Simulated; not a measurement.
**Moving the knobs of a GW run on SnS (puckered monolayer (GeS type))**

Aim: change settings of a G0W0 run on SnS (puckered monolayer (GeS type)) and see what moves.

Calculated with an electronic-structure code; G0W0 on PBE, plane waves, PAW; PAW set soft_1.

Report form: the programs' logs are mostly left out.

In doubt: GW ran without a cut-off Coulomb interaction for the vacuum (step 4), so the values of those runs are not to be relied on.

### 1. Set-up

The cell holds 4 atoms: 2 Sn and 2 S. Its edges and angles: a = 4.320 Å, b = 4.069 Å, c = 28.900 Å, α = 90.0°, β = 90.0°, γ = 90.0°. Vacuum lies along c.

The structure was relaxed with PBE. The runs that relaxed it are not among those shown. The Coulomb interaction is cut off across the vacuum.

### 2. The base run: 4×4×1 mesh, 618 empty bands, screening to 66 eV, PAW set soft_1 files

Now the one-shot GW correction: screening in the RPA, then the self-energy of the levels asked for. This step takes PAW set soft_1 files.

input.yaml reads:

```yaml
crystal:
  lattice:
    - [4.3204508104, 0.0, 0.0]
    - [0.0, 4.0691825587, 0.0]
    - [0.0, 0.0, 28.9]
  atoms:
    - { symbol: Sn, position: [0.0908277347, 0.0, 0.5493974955] }
    - { symbol: S, position: [0.5091722653, 0.5, 0.5394904104] }
    - { symbol: Sn, position: [0.5908277347, 0.5, 0.4506025045] }
    - { symbol: S, position: [0.0091722653, 0.0, 0.4605095896] }
  periodic: [true, true, false]
kpoints:
  mp_grid: { grid: [4, 4, 1] }
hamiltonian:
  xc: pbe
  pseudopotentials: { kind: paw, paw: { folder: soft_1 } }
scf:
  occupations: { method: fixed }
gw:
  n_empty_bands: 618
  ecut_chi: 66.0
  qp_bands: [v2, c2]
  qp_kpoints: band_edges
  screening: { model: contour_deformation }
```

Launch:

```bash
dft run input.yaml --threads 3 --pin off --max-ram 92160MiB --backend cuda --events-out ev --progress --plain --runs-dir out --devices 1 --max-vram 13GiB
```

The job ended after 23 s (1 × NVIDIA H100 80GB HBM3 (shared by 6 runs) with 3 threads of AMD EPYC 7R13 (Zen 3), shared host; peak memory 2.6 GiB; 33 s of CPU time).

Numbers from this step:

```yaml
bands_summed: 638
plane_waves_in_the_screening_matrix: 591
q_points_in_the_mesh: 16
g0w0_gap_on_the_mesh: 2.733 eV
k_of_the_valence_top: 0, 0, 0
k_of_the_conduction_bottom: 0, 0, 0
starting_gap_on_the_mesh: 1.883 eV
z_at_the_valence_top: 0.7229
z_at_the_conduction_bottom: 0.7713
least_direct_g0w0_gap_on_the_computed_points: 2.733 eV
```

The gap on the mesh goes from 1.88 eV to 2.73 eV, a correction of +0.85 eV. Between the two edge states, bare exchange in place of the xc potential would open the gap by 5.32 eV, and correlation takes back 4.47 eV.

### 3. Variant: taller cell

The cell differs from the one that the last finished run ended in (c 28.900 → 40.900 Å).

input.yaml, the sections that differ from step 2:

```yaml
crystal:
  lattice:
    - [4.3204508104, 0.0, 0.0]
    - [0.0, 4.0691825587, 0.0]
    - [0.0, 0.0, 40.9]
  atoms:
    - { symbol: Sn, position: [0.0908277347, 0.0, 0.5349043428] }
    - { symbol: S, position: [0.5091722653, 0.5, 0.5279039819] }
    - { symbol: Sn, position: [0.5908277347, 0.5, 0.4650956572] }
    - { symbol: S, position: [0.0091722653, 0.0, 0.4720960181] }
  periodic: [true, true, false]
gw:
  n_empty_bands: 875
  ecut_chi: 66.0
  qp_bands: [v2, c2]
  qp_kpoints: band_edges
  screening: { model: contour_deformation }
# kpoints, hamiltonian, scf: as in step 2
```

Run time: 60 s. Hardware: 1 × NVIDIA H100 80GB HBM3 (shared by 6 runs) with 3 threads; peak memory 4.3 GiB.

The G0W0 gap on the mesh is 2.734 eV.

Against the base:

```csv
setting,base,variant
empty bands,618,875
cell height (Å),28.9,40.9
```

```csv
quantity,variant,base
starting gap on the mesh,1.883,1.883
G0W0 gap on the mesh,2.734,2.733
least direct G0W0 gap on the computed points,2.734,2.733
Z at the valence top,0.723,0.723
Z at the conduction bottom,0.771,0.771
```

### 4. Variant: repeated sheets, Coulomb interaction not cut

The cell differs from the one that the last finished run ended in (c 40.900 → 26.800 Å).

input.yaml, the sections that differ from step 3:

```yaml
crystal:
  lattice:
    - [4.3204508104, 0.0, 0.0]
    - [0.0, 4.0691825587, 0.0]
    - [0.0, 0.0, 26.8]
  atoms:
    - { symbol: Sn, position: [0.0908277347, 0.0, 0.5532681948] }
    - { symbol: S, position: [0.5091722653, 0.5, 0.5425848082] }
    - { symbol: Sn, position: [0.5908277347, 0.5, 0.4467318052] }
    - { symbol: S, position: [0.0091722653, 0.0, 0.4574151918] }
  periodic: [true, true, true]
gw:
  n_empty_bands: 573
  ecut_chi: 66.0
  qp_bands: [v2, c2]
  qp_kpoints: band_edges
  screening: { model: contour_deformation }
# kpoints, hamiltonian, scf: as in step 3
```

Elapsed: 18 s, on 1 × NVIDIA H100 80GB HBM3 (shared by 6 runs) with 3 threads; peak memory 2.5 GiB.

Against the base:

```csv
setting,base,variant
empty bands,618,573
cell height (Å),28.9,26.8
Coulomb cut-off,across the vacuum,none
```

```csv
quantity,variant,base
starting gap on the mesh,1.883,1.883
G0W0 gap on the mesh,2.697,2.733
least direct G0W0 gap on the computed points,2.697,2.733
Z at the valence top,0.721,0.723
Z at the conduction bottom,0.769,0.771
```

### 5. What came out

```json
{
 "base": "2.73 eV, 23 s",
 "taller cell": "2.73 eV, 60 s",
 "repeated sheets, Coulomb interaction not cut": "2.70 eV, 18 s"
}
```

**Reading.** Taller cell: the gap moves by +0.001 eV and the time by a factor of 2.5. The variant differs from the base in empty bands and cell height together, so the change can't be laid to one of them. Repeated sheets, Coulomb interaction not cut: the gap moves by −0.04 eV; such settings are too crude to quote. The variant differs from the base in empty bands, cell height and Coulomb cut-off together, so the change can't be laid to one of them. All runs here use a coarse mesh and modest cutoffs; they test settings and are not final values. The mesh in the plane is coarse for a sheet; gap and any exciton binding can still move on denser ones. The many-body steps are scalar-relativistic: spin-orbit coupling is not in them.

[Paths, hosts, dates, memory and timing lines, banners, echoed tables and standing remarks are left out of the program output.]

[Logs are printed without paths, hosts, clocks, repeated set-up lines and the standing remarks that a program may print on its own settings, such as how far it seeks lower states.]

[Runs of the session that timed out or met a known fault of the program may be left out.]

[Cells called generated may have been cut or substituted from an entry of the Crystallography Open Database or the Materials Project.]

[Hosts, paths, dates, database ids (printed as entryN), source tags and the programs' standing remarks are cut or masked in the printed files.]
